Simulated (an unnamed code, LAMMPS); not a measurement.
# An extra electron or hole in amorphous Al2O3 (155 atoms), part 2 of 3

Aim: add and remove one electron in amorphous Al2O3 (155 atoms), with atoms held and relaxed, and read trapping energy and localisation.

unnamed code; Kohn-Sham DFT, r2SCAN, PAW (set soft_1), plane waves.

The cell: 62 Al and 93 O. The quench rate of 20 K/ps far exceeds what a furnace or splat quench reaches. The network of bonds at the start is that of the classical potential that made the cell. Sampling is at Γ alone, for a cell whose shortest periodic width is 12 Å.

So far. Step 2 (Single point at the start): The r.m.s. force at the start is 0.40 eV/Å. Step 3 (Relaxation): The relaxation converged after 7 steps, 3.04 eV below its start, with a largest force component of 0.025 eV/Å.

## 5. An extra electron, atoms held

The electron count changes by one with the atoms held: a vertical process, on a uniform background, with spin and a narrow Fermi–Dirac smearing. Its energy against the neutral cell hangs on the program's zero of potential.

Input file input.yaml:

```yaml
crystal:
  lattice:
    - [12.051, 0.0, 0.0]
    - [0.0, 12.051, 0.0]
    - [0.0, 0.0, 12.051]
  atoms:
    [... the 155 atom lines of step 4 ...]
total_charge: -1
kpoints:
  mp_grid: { grid: [1, 1, 1] }
hamiltonian:
  xc: r2scan
  pseudopotentials: { kind: paw, paw: { folder: soft_1 } }
scf:
  occupations: { method: fermi_dirac, width: 0.01 }
  lower_state_search: "off"
output:
  forces: true
  stress: true
  populations: true
  dos:
    method: { smearing: { sigma: 0.15 } }
    de: 0.1
    projected: { site_lists: { Al: [Al], O: [O] } }
  eigenvalues: true
  write_density: true
  write_potential: true
  volumetric_format: npy
magnetization:
  spin_polarized: true
  initial_magnetization: 1
```

Launch:

```bash
dft run input.yaml --threads 4 --pin off --max-ram 15872MiB --backend cpu --events-out ev --progress --plain --runs-dir out
```

Numbers of over 12 decimals in the logs are rounded to 6 here.

The program printed:

```text
[...]
Crystal: 155 atoms, lattice volume = 1750.126 Å³
Basis set: ecut = 500 eV, 44299 PW (Γ), exchange–correlation on 360×360×360 points (64 copies of the dense FFT grid, shifted against one another)
Bands: 528, of which v1, the nominal top of the filled ones, is band 373 counted from 1 (372 counted from 0)
Symmetry: 1 space group operations
[...]
k-points: 1
[...]
Starting moments: Σ|m| = 1 μB on 155 of 155 sites
[...]
SCF iter   1: F=-86497.563267 eV  HF=-86673.548283 eV  |F-HF|=1.76e2  |Δ(HF+E_count)|=         —  Δρ=6.19e-2 (↑6.14e-2 ↓6.19e-2)  dr2=2.82e2  dr2_τ=7.07e0  dr2_m=1.81e-3  M=1.000 μB ∫|m|=1.004 μB  β_m=1.00  ethr=3.10e-3  ⟨swp⟩=6.0  Hψ=4556  notcnv=0  defer=72
[...]
spin=Collinear: Resta preconditioning applied to the charge; magnetization (m = ρ↑ − ρ↓) channel mixes plain (no charge-response kernel on spin).
SCF iter   2: F=-86593.649070 eV  HF=-86621.194995 eV  |F-HF|=2.75e1  |Δ(HF+E_count)|=         —  Δρ=3.00e-2 (↑3.00e-2 ↓3.00e-2)  dr2=7.47e1  dr2_τ=6.94e-1  dr2_m=9.19e-5  M=0.806 μB ∫|m|=0.841 μB  β_m=0.30  ethr=3.10e-3  ⟨swp⟩=2.0  Hψ=1982  notcnv=0  defer=298
[...]
SCF iter  10: F=-86617.836039 eV  HF=-86617.835997 eV  |F-HF|=4.24e-5  |Δ(HF+E_count)|=   6.06e-5  Δρ=4.97e-5 (↑4.97e-5 ↓3.34e-5)  dr2=3.79e-5  dr2_τ=1.30e-6  dr2_m=1.86e-5  M=0.550 μB ∫|m|=0.583 μB  β_m=1.20  ethr=1.48e-8  ⟨swp⟩=2.0  Hψ=1326  notcnv=0  defer=298
[...]
spin-set hold released at iteration 10 (site moments contracting): the magnetisation degrees of freedom join the quasi-Newton model from the next iteration; the mixer history was flushed
SCF iter  11: F=-86617.836560 eV  HF=-86617.836541 eV  |F-HF|=1.89e-5  |Δ(HF+E_count)|=   5.44e-4  Δρ=2.08e-5 (↑1.97e-5 ↓2.08e-5)  dr2=1.80e-5  dr2_τ=4.10e-7  dr2_m=2.52e-6  M=0.514 μB ∫|m|=0.541 μB  β_m=1.20  ethr=5.08e-9  ⟨swp⟩=2.0  Hψ=1802  notcnv=0  defer=298  κ⁻¹=1.0e0(r=1)
[...]
SCF iter  18: F=-86617.836601 eV  HF=-86617.836601 eV  |F-HF|=4.51e-10  |Δ(HF+E_count)|=   8.91e-9  Δρ=2.26e-7 (↑2.26e-7 ↓1.74e-7)  dr2=2.20e-9  dr2_τ=2.61e-11  dr2_m=1.48e-10  M=0.368 μB ∫|m|=0.386 μB  ethr=1.00e-12  ⟨swp⟩=4.5  Hψ=4679  notcnv=0
SCF 1 converged in 18 iterations: F = -86617.836601 eV  dr2 = 2.20e-9
[...]
this state was not tested for a lower state beside it, because the mixer in use, unlike msr1, does not test its closes by its own steps (another_mixer; see scf.mixing.algorithm and scf.lower_state_search)
SCF converged after 18 iterations
Magnetization: 0.3683 μB (372.6841 up, 372.3159 down)
Absolute magnetization: 0.3866 μB (∫|ρ↑−ρ↓|, with the PAW one-centre terms)
[...]
Per-site moments (μB) at R_I (Å): [(0.000416907, 0.736499), (0.000276815, 0.734049), (0.000191504, 0.693095), (0.00122704, 0.754352), (0.000395542, 0.703449), [...]
Free energy (F): -86617.836601 eV
[...]
Internal energy: -86617.824127 eV  (E = F + TS)
E sigma→0 (E₀):  -86617.830364 eV
Entropy (-TS):   -0.012474 eV (-0.080 meV/atom)
Fermi energy:    8.560851 eV
[...]
--- Forces (eV/Å), atoms counted from 1 ---
  atom   1  Al     0.02427036    -0.01475710    -0.00639065
  atom   2  Al    -0.02119518    -0.06368818     0.05747856
  atom   3  Al     0.01193425     0.00240905    -0.00956905
  atom   4  Al     0.02797856     0.02705043     0.00221304
  atom   5  Al    -0.03539487    -0.01777610     0.02026167
  atom   6  Al     0.05795188    -0.00749714    -0.05218811
  atom   7  Al    -0.05423505     0.06519390    -0.04621808
  atom   8  Al    -0.03024211     0.04546693     0.00271585
  atom   9  Al    -0.01464372     0.00651326    -0.01523796
  atom  10  Al     0.00956918    -0.06560382    -0.05522244
  atom  11  Al     0.04199203     0.05871075     0.05070613
  atom  12  Al    -0.01752869    -0.03690245     0.01781726
  atom  13  Al     0.00968769     0.00511491    -0.00734074
  atom  14  Al    -0.02828066     0.05131403     0.01002280
[...]
atom 154  O     -0.01701313     0.01661681     0.00156043
  atom 155  O     -0.01676716     0.00487935     0.01543451
  max |Σ_I F_I| component: 3.87e-4 eV/Å
--- Stress (GPa, compression-positive) ---
       -2.633561      -1.284764      -1.086080
       -1.284718      -5.695293       0.215485
       -1.086087       0.215488      -4.818633
  P = ⅓ Tr σ = -4.3825 GPa (-43.825 kbar)
--- Band table (eV) ---
[...]
--- Löwdin populations: 155 sites ---
  site symbol       q [e]    m [muB]
     0     Al      1.5996     0.0031
     1     Al      1.6654     0.0032
     2     Al      1.6116     0.0030
[...]
154      O      6.8717     0.0008
  spilling = 0.008494 (of n_electrons = 745.000000)
```

Wall time 6.6 min (4 threads of Arm Neoverse V1, shared host); peak memory 7.5 GiB; 26 min of CPU time.

The program notes that the stability of the SCF solution was not settled.

An extra electron, atoms held: the energy stands 8.55 eV above that of the reference, with a moment of 0.37 μB. An odd electron should give 1 μB; this run ended with the carrier shared between both spins.

The levels nearest the highest filled one (over half full), pooled over k-points and spins:

```csv
level less the highest filled one (eV),occupation
-4.23,1
-4.16,1
-4.16,1
0,0.684
0.0155,0.316
1.52,0
1.54,0
1.61,0
```

## 6. An extra electron, atoms relaxed

The atoms now respond to the charge; the energy gained comes from screening by the atoms, from trapping if the charge localises, and from any strain left in the reference.

input.yaml, the sections that differ from step 5:

```yaml
output:
  forces: true
relax:
  f_tol: 0.05
  max_steps: 90
# crystal, total_charge, kpoints, hamiltonian, scf, magnetization: as in step 5
```

The program printed:

```text
[...]
Crystal: 155 atoms, lattice volume = 1750.126 Å³
Basis set: ecut = 500 eV, 44299 PW (Γ), exchange–correlation on 360×360×360 points (64 copies of the dense FFT grid, shifted against one another)
Bands: 528, of which v1, the nominal top of the filled ones, is band 373 counted from 1 (372 counted from 0)
Symmetry: 1 space group operations
[...]
k-points: 1
[...]
Starting moments: Σ|m| = 1 μB on 155 of 155 sites
[...]
SCF iter   1: F=-86497.563267 eV  HF=-86673.548283 eV  |F-HF|=1.76e2  |Δ(HF+E_count)|=         —  Δρ=6.19e-2 (↑6.14e-2 ↓6.19e-2)  dr2=2.82e2  dr2_τ=7.07e0  dr2_m=1.81e-3  M=1.000 μB ∫|m|=1.004 μB  β_m=1.00  ethr=3.10e-3  ⟨swp⟩=6.0  Hψ=4556  notcnv=0  defer=72
[...]
SCF iter   2: F=-86593.649074 eV  HF=-86621.195000 eV  |F-HF|=2.75e1  |Δ(HF+E_count)|=         —  Δρ=3.00e-2 (↑3.00e-2 ↓3.00e-2)  dr2=7.47e1  dr2_τ=6.94e-1  dr2_m=9.19e-5  M=0.806 μB ∫|m|=0.841 μB  β_m=0.30  ethr=3.10e-3  ⟨swp⟩=2.0  Hψ=1982  notcnv=0  defer=298
[...]
SCF iter  10: F=-86617.836525 eV  HF=-86617.836483 eV  |F-HF|=4.20e-5  |Δ(HF+E_count)|=   6.31e-5  Δρ=4.98e-5 (↑4.98e-5 ↓3.35e-5)  dr2=3.83e-5  dr2_τ=1.30e-6  dr2_m=1.86e-5  M=0.550 μB ∫|m|=0.583 μB  β_m=1.20  ethr=8.39e-9  ⟨swp⟩=1.0  Hψ=2531  notcnv=0
[...]
SCF iter  13: F=-86617.836596 eV  HF=-86617.836595 eV  |F-HF|=8.73e-7  |Δ(HF+E_count)|=   2.13e-5  Δρ=7.45e-6 (↑5.29e-6 ↓7.45e-6)  dr2=2.40e-6  dr2_τ=3.67e-8  dr2_m=2.95e-7  M=0.426 μB ∫|m|=0.447 μB  ethr=1.09e-9  ⟨swp⟩=1.0  Hψ=2570  notcnv=0
SCF 1 converged in 13 iterations: F = -86617.836596 eV  dr2 = 2.40e-6
[...]
relax step   1: F+E_penalty+E_count = -86617.83659589 eV  Δ(F+E_penalty+E_count) = +0.000e0 eV  max|allowed force component| = 9.849e-2 eV/Å  Δτ_max = 0.0000 Å  (13 SCF iters, dr2 threshold 6.25e-5 eV, accepted)
[...]
Starting moments: Σ|m| = 1 μB on 155 of 155 sites; this step starts from the density that it was given
[...]
SCF iter   1: F=-86617.841157 eV  HF=-86617.841903 eV  |F-HF|=7.46e-4  |Δ(HF+E_count)|=         —  Δρ=1.33e-4 (↑1.32e-4 ↓1.33e-4)  dr2=1.44e-3  dr2_τ=3.36e-3  dr2_m=2.30e-7  M=0.428 μB ∫|m|=0.449 μB  β_m=1.20  ethr=1.67e-7  ⟨swp⟩=2.0  Hψ=3247  notcnv=0  defer=298
[...]
spin=Collinear: Kerker preconditioning applied to the charge; magnetization (m = ρ↑ − ρ↓) channel mixes plain (no charge-response kernel on spin).
SCF iter   2: F=-86617.841263 eV  HF=-86617.841883 eV  |F-HF|=6.19e-4  |Δ(HF+E_count)|=   2.01e-5  Δρ=1.05e-4 (↑1.05e-4 ↓1.04e-4)  dr2=1.06e-3  dr2_τ=5.30e-6  dr2_m=5.59e-8  M=0.423 μB ∫|m|=0.444 μB  β_m=1.20  ethr=1.67e-7  ⟨swp⟩=2.0  Hψ=1490  notcnv=0  defer=298  κ⁻¹=1.0e0(r=1)
SCF iter   3: F=-86617.841488 eV  HF=-86617.841684 eV  |F-HF|=1.95e-4  |Δ(HF+E_count)|=   1.99e-4  Δρ=3.80e-5 (↑3.80e-5 ↓3.79e-5)  dr2=3.23e-4  dr2_τ=1.83e-6  dr2_m=3.40e-8  M=0.411 μB ∫|m|=0.432 μB  β_m=1.20  ethr=1.42e-7  ⟨swp⟩=3.0  Hψ=1378  notcnv=0  defer=298  κ⁻¹=9.1e-2(r=2)
[...]
SCF iter  16: F=-86617.842123 eV  HF=-86617.842123 eV  |F-HF|=2.61e-7  |Δ(HF+E_count)|=   2.35e-8  Δρ=7.55e-7 (↑7.39e-7 ↓7.55e-7)  dr2=6.84e-8  dr2_τ=5.26e-10  dr2_m=9.73e-10  M=0.407 μB ∫|m|=0.427 μB  β_m=1.20  ethr=1.34e-11  ⟨swp⟩=4.0  Hψ=2310  notcnv=0  κ⁻¹=1.2e-3(r=8)
SCF iter  17: F=-86617.842123 eV  HF=-86617.842123 eV  |F-HF|=8.36e-8  |Δ(HF+E_count)|=   1.40e-7  Δρ=3.43e-7 (↑3.43e-7 ↓3.32e-7)  dr2=2.26e-8  dr2_τ=5.59e-11  dr2_m=4.09e-10  M=0.407 μB ∫|m|=0.427 μB  ethr=9.18e-12  ⟨swp⟩=2.0  Hψ=2454  notcnv=0
SCF 2 converged in 17 iterations: F = -86617.842123 eV  dr2 = 2.26e-8
relax step   2: F+E_penalty+E_count = -86617.84212278 eV  Δ(F+E_penalty+E_count) = -5.527e-3 eV  max|allowed force component| = 4.368e-2 eV/Å  Δτ_max = 0.0042 Å  (17 SCF iters, accepted)
[...]
SCF iter   2: F=-86617.842123 eV  HF=-86617.842123 eV  |F-HF|=1.98e-8  |Δ(HF+E_count)|=   5.49e-8  Δρ=2.51e-7 (↑2.50e-7 ↓2.51e-7)  dr2=1.89e-8  dr2_τ=3.20e-11  dr2_m=3.84e-11  M=0.407 μB ∫|m|=0.427 μB  ethr=3.03e-12  ⟨swp⟩=3.5  Hψ=2212  notcnv=0
SCF 3 converged in 2 iterations: F = -86617.842123 eV  dr2 = 1.89e-8
SCF converged after 2 iterations
Stability not checked: this state was not tested for a lower state beside it, because the mixer in use, unlike msr1, does not test its closes by its own steps (another_mixer; see scf.mixing.algorithm and scf.lower_state_search)
Magnetization: 0.4069 μB (372.7034 up, 372.2966 down)
Absolute magnetization: 0.4273 μB (∫|ρ↑−ρ↓|, with the PAW one-centre terms)
[...]
Per-site moments (μB) at R_I (Å): [(0.000455809, 0.736416), (0.000306265, 0.734020), (0.000208703, 0.693048), (0.0013684, 0.754664), (0.000436062, 0.703379), [...]
Free energy (F): -86617.842123 eV
[...]
Internal energy: -86617.829964 eV  (E = F + TS)
E sigma→0 (E₀):  -86617.836043 eV
Entropy (-TS):   -0.012159 eV (-0.078 meV/atom)
Fermi energy:    8.553872 eV
[...]
Σ components = -86617.842123   (vs F -86617.842123, Δ=0.00e0)
--- Forces (eV/Å), atoms counted from 1 ---
  atom   1  Al     0.01627135    -0.00067615    -0.00029881
  atom   2  Al    -0.00967917    -0.02755443     0.02626255
  atom   3  Al     0.00769092    -0.00233569     0.00040625
  atom   4  Al     0.00710326     0.01753396    -0.00658244
[...]
atom 155  O     -0.01028041     0.00582731     0.00910988
  max |Σ_I F_I| component: 4.15e-4 eV/Å
--- Relaxed structure (2 steps of the walk, 2 accepted, 0 SCFs on fresh bases) ---
  F+E_penalty+E_count = -86617.84212278 eV   max|allowed force component| = 4.368e-2 eV/Å
  atoms:
    - { symbol: Al, position: [0.358274, 0.753861, 0.575978] }
    - { symbol: Al, position: [0.814381, 0.851422, 0.522742] }
    - { symbol: Al, position: [0.445937, 0.142820, 0.708720] }
    - { symbol: Al, position: [0.793354, 0.301922, 0.627679] }
[...]
- { symbol: O, position: [0.525538, 0.024941, 0.660429] }
```

Elapsed: 9.8 min, on 4 threads; peak memory 7.4 GiB.

The relaxation converged after 2 steps, 0.00553 eV below its start, with a largest force component of 0.044 eV/Å.

An extra electron, atoms relaxed: the energy stands 8.55 eV above that of the reference, with a moment of 0.41 μB. An odd electron should give 1 μB; this run ended with the carrier shared between both spins.

## 7. An extra electron, levels at the relaxed geometry

A single point at the new geometry gives levels and spin density.

input.yaml, the sections that differ from step 6:

```yaml
crystal:
  lattice:
    - [12.051, 0.0, 0.0]
    - [0.0, 12.051, 0.0]
    - [0.0, 0.0, 12.051]
  atoms:
    - { symbol: Al, position: [0.35827, 0.75386, 0.57598] }
    - { symbol: Al, position: [0.81438, 0.85142, 0.52274] }
    - { symbol: Al, position: [0.44594, 0.14282, 0.70872] }
    - { symbol: Al, position: [0.79335, 0.30192, 0.62768] }
    - { symbol: Al, position: [0.97197, 0.67034, 0.41016] }
    - { symbol: Al, position: [0.54257, 0.54705, 0.92579] }
    [... 143 atom lines left out ...]
    - { symbol: O, position: [0.53758, 0.67491, 0.37251] }
    - { symbol: O, position: [0.25212, 0.57122, 0.04895] }
    - { symbol: O, position: [0.54018, 0.31498, 0.43593] }
    - { symbol: O, position: [0.37474, 0.49965, 0.45567] }
    - { symbol: O, position: [0.49608, 0.84678, 0.51816] }
    - { symbol: O, position: [0.52554, 0.02494, 0.66043] }
output:
  forces: true
  stress: true
  populations: true
  dos:
    method: { smearing: { sigma: 0.15 } }
    de: 0.1
    projected: { site_lists: { Al: [Al], O: [O] } }
  eigenvalues: true
  write_density: true
  write_potential: true
  volumetric_format: npy
# total_charge, kpoints, hamiltonian, scf, magnetization: as in step 6
# relax: removed
```

The program printed:

```text
[...]
Crystal: 155 atoms, lattice volume = 1750.126 Å³
Basis set: ecut = 500 eV, 44299 PW (Γ), exchange–correlation on 360×360×360 points (64 copies of the dense FFT grid, shifted against one another)
Bands: 528, of which v1, the nominal top of the filled ones, is band 373 counted from 1 (372 counted from 0)
Symmetry: 1 space group operations
[...]
k-points: 1
[...]
Starting moments: Σ|m| = 1 μB on 155 of 155 sites
[...]
SCF iter   1: F=-86497.522834 eV  HF=-86673.580031 eV  |F-HF|=1.76e2  |Δ(HF+E_count)|=         —  Δρ=6.19e-2 (↑6.14e-2 ↓6.19e-2)  dr2=2.82e2  dr2_τ=7.07e0  dr2_m=1.82e-3  M=1.000 μB ∫|m|=1.004 μB  β_m=1.00  ethr=3.10e-3  ⟨swp⟩=6.0  Hψ=4556  notcnv=0  defer=72
[...]
SCF iter   2: F=-86593.639095 eV  HF=-86621.214357 eV  |F-HF|=2.76e1  |Δ(HF+E_count)|=         —  Δρ=3.00e-2 (↑3.00e-2 ↓3.00e-2)  dr2=7.48e1  dr2_τ=6.94e-1  dr2_m=9.11e-5  M=0.808 μB ∫|m|=0.844 μB  β_m=0.30  ethr=3.10e-3  ⟨swp⟩=2.0  Hψ=1982  notcnv=0  defer=298
[...]
SCF iter  10: F=-86617.841590 eV  HF=-86617.841551 eV  |F-HF|=3.95e-5  |Δ(HF+E_count)|=   6.68e-5  Δρ=4.88e-5 (↑4.88e-5 ↓3.24e-5)  dr2=3.78e-5  dr2_τ=1.27e-6  dr2_m=1.74e-5  M=0.561 μB ∫|m|=0.594 μB  β_m=1.20  ethr=1.47e-8  ⟨swp⟩=2.0  Hψ=1326  notcnv=0  defer=298
[...]
SCF iter  12: F=-86617.842115 eV  HF=-86617.842107 eV  |F-HF|=7.89e-6  |Δ(HF+E_count)|=   2.81e-5  Δρ=1.36e-5 (↑1.18e-5 ↓1.36e-5)  dr2=8.24e-6  dr2_τ=1.36e-7  dr2_m=1.05e-6  M=0.493 μB ∫|m|=0.518 μB  β_m=1.20  ethr=2.42e-9  ⟨swp⟩=2.5  Hψ=1404  notcnv=0  defer=298  κ⁻¹=1.6e-1(r=2)
[...]
SCF iter  16: F=-86617.842130 eV  HF=-86617.842130 eV  |F-HF|=2.41e-8  |Δ(HF+E_count)|=   1.78e-7  Δρ=8.20e-7 (↑6.66e-7 ↓8.20e-7)  dr2=2.54e-8  dr2_τ=5.61e-10  dr2_m=2.65e-9  M=0.406 μB ∫|m|=0.426 μB  β_m=1.20  ethr=1.34e-11  ⟨swp⟩=8.5  Hψ=6131  notcnv=0  κ⁻¹=7.2e-4(r=6)
SCF iter  17: F=-86617.842130 eV  HF=-86617.842130 eV  |F-HF|=8.21e-9  |Δ(HF+E_count)|=   8.60e-9  Δρ=3.27e-7 (↑3.27e-7 ↓3.11e-7)  dr2=6.93e-9  dr2_τ=8.50e-11  dr2_m=1.98e-10  M=0.406 μB ∫|m|=0.426 μB  ethr=3.41e-12  ⟨swp⟩=5.5  Hψ=5256  notcnv=0
SCF 1 converged in 17 iterations: F = -86617.842130 eV  dr2 = 6.93e-9
[...]
SCF converged after 17 iterations
Magnetization: 0.4063 μB (372.7032 up, 372.2968 down)
Absolute magnetization: 0.4267 μB (∫|ρ↑−ρ↓|, with the PAW one-centre terms)
[...]
Per-site moments (μB) at R_I (Å): [(0.000455049, 0.736430), (0.000305785, 0.734018), (0.000208355, 0.693007), (0.00136663, 0.754668), (0.00043542, [...]
Free energy (F): -86617.842130 eV
[...]
Internal energy: -86617.829966 eV  (E = F + TS)
E sigma→0 (E₀):  -86617.836048 eV
Entropy (-TS):   -0.012163 eV (-0.078 meV/atom)
Fermi energy:    8.553837 eV
[...]
Σ components = -86617.842130   (vs F -86617.842130, Δ=0.00e0)
--- Forces (eV/Å), atoms counted from 1 ---
  atom   1  Al     0.01660062    -0.00040894    -0.00063132
  atom   2  Al    -0.00880814    -0.02738683     0.02677399
  atom   3  Al     0.00450483    -0.00467224     0.00110903
  atom   4  Al     0.00781099     0.01746274    -0.00631359
[...]
atom 155  O     -0.01103404     0.00588758     0.00925686
  max |Σ_I F_I| component: 4.31e-4 eV/Å
--- Stress (GPa, compression-positive) ---
       -2.651873      -1.284654      -1.090369
       -1.284607      -5.707459       0.214597
       -1.090375       0.214602      -4.829110
  P = ⅓ Tr σ = -4.3961 GPa (-43.961 kbar)
--- Band table (eV) ---
[...]
--- Löwdin populations: 155 sites ---
  site symbol       q [e]    m [muB]
     0     Al      1.5997     0.0034
     1     Al      1.6658     0.0035
     2     Al      1.6115     0.0033
[...]
154      O      6.8717     0.0009
  spilling = 0.008494 (of n_electrons = 745.000000)
```

Wall time 6.2 min (4 threads); peak memory 7.5 GiB.

An extra electron, levels at the relaxed geometry: the energy stands 8.55 eV above that of the reference, with a moment of 0.41 μB. An odd electron should give 1 μB; this run ended with the carrier shared between both spins.

The levels nearest the highest filled one (over half full), pooled over k-points and spins:

```csv
level less the highest filled one (eV),occupation
-4.22,1
-4.16,1
-4.16,1
0,0.703
0.0172,0.297
1.51,0
1.53,0
1.60,0
```

## 8. Neutral at the geometry of the electron

The neutral cell at the new geometry gives the energy of that geometry without the charge.

input.yaml, the sections that differ from step 7:

```yaml
crystal:
  lattice:
    - [12.051, 0.0, 0.0]
    - [0.0, 12.051, 0.0]
    - [0.0, 0.0, 12.051]
  atoms:
    [... the 155 atom lines of step 7 ...]
scf:
  occupations: { method: fixed }
output:
  forces: true
  stress: true
  populations: true
  dos:
    method: { smearing: { sigma: 0.15 } }
    de: 0.1
    projected: { site_lists: { Al: [Al], O: [O] } }
  eigenvalues: true
# kpoints, hamiltonian: as in step 7
# total_charge: removed
# magnetization: removed
```

The program printed:

```text
[...]
Crystal: 155 atoms, lattice volume = 1750.126 Å³
Basis set: ecut = 500 eV, 44299 PW (Γ), exchange–correlation on 360×360×360 points (64 copies of the dense FFT grid, shifted against one another)
Bands: 527, of which v1, the nominal top of the filled ones, is band 372 counted from 1 (371 counted from 0)
Symmetry: 1 space group operations
[...]
k-points: 1
[...]
SCF iter   1: F=—  HF=-86686.275629 eV  |F-HF|=—  |Δ(HF+E_count)|=         —  Δρ=1.26e-1  dr2=2.95e2  dr2_τ=2.89e1  ethr=3.10e-3  ⟨swp⟩=5.0  Hψ=1815  notcnv=0  defer=148
[...]
SCF iter  10: F=—  HF=-86626.389323 eV  |F-HF|=—  |Δ(HF+E_count)|=   2.67e-6  Δρ=1.09e-5  dr2=1.61e-6  dr2_τ=1.85e-7  ethr=4.40e-10  ⟨swp⟩=3.0  Hψ=752  notcnv=0  defer=148
SCF iter  11: F=-86626.389323 eV  HF=-86626.389323 eV  |F-HF|=4.64e-8  |Δ(HF+E_count)|=   6.23e-8  Δρ=1.69e-6  dr2=5.61e-8  dr2_τ=4.11e-9  ethr=1.34e-11  ⟨swp⟩=17.0  Hψ=3957  notcnv=0
SCF 1 converged in 11 iterations: F = -86626.389323 eV  dr2 = 5.61e-8
[...]
SCF converged after 11 iterations
Free energy (F): -86626.389323 eV
[...]
Internal energy: -86626.389323 eV  (E = F + TS)
E sigma→0 (E₀):  -86626.389323 eV
Fermi energy:    4.405208 eV
[...]
Σ components = -86626.389323   (vs F -86626.389323, Δ=0.00e0)
--- Forces (eV/Å), atoms counted from 1 ---
  atom   1  Al    -0.01410726     0.01723053     0.00921708
  atom   2  Al     0.01610538     0.03726159    -0.03302248
  atom   3  Al    -0.00217989    -0.01058150     0.00836934
  atom   4  Al    -0.01120649    -0.02682078    -0.01467111
[...]
atom 155  O      0.01279474     0.00977633    -0.00525752
  max |Σ_I F_I| component: 4.47e-4 eV/Å
--- Stress (GPa, compression-positive) ---
       -2.797927      -1.315262      -1.100746
       -1.315213      -5.893882       0.242488
       -1.100756       0.242493      -5.014492
  P = ⅓ Tr σ = -4.5688 GPa (-45.688 kbar)
--- Band table (eV) ---
[...]
--- Löwdin populations: 155 sites ---
  site symbol       q [e]
     0     Al      1.5910
     1     Al      1.6573
     2     Al      1.6019
[...]
154      O      6.8696
  spilling = 0.008440 (of n_electrons = 744.000000)
```

Wall time 1.8 min (4 threads); peak memory 5 GiB.

Neutral at the geometry of the electron: the energy stands 0.00189 eV above that of the reference.

(Part 2 of 3 ends here.)

[Logs are printed without paths, hosts, clocks, repeated set-up lines and the standing remarks that a program may print on its own settings, such as how far it seeks lower states.]

[Hosts, paths, dates, database ids (printed as entryN), source tags and the programs' standing remarks are cut or masked in the printed files.]
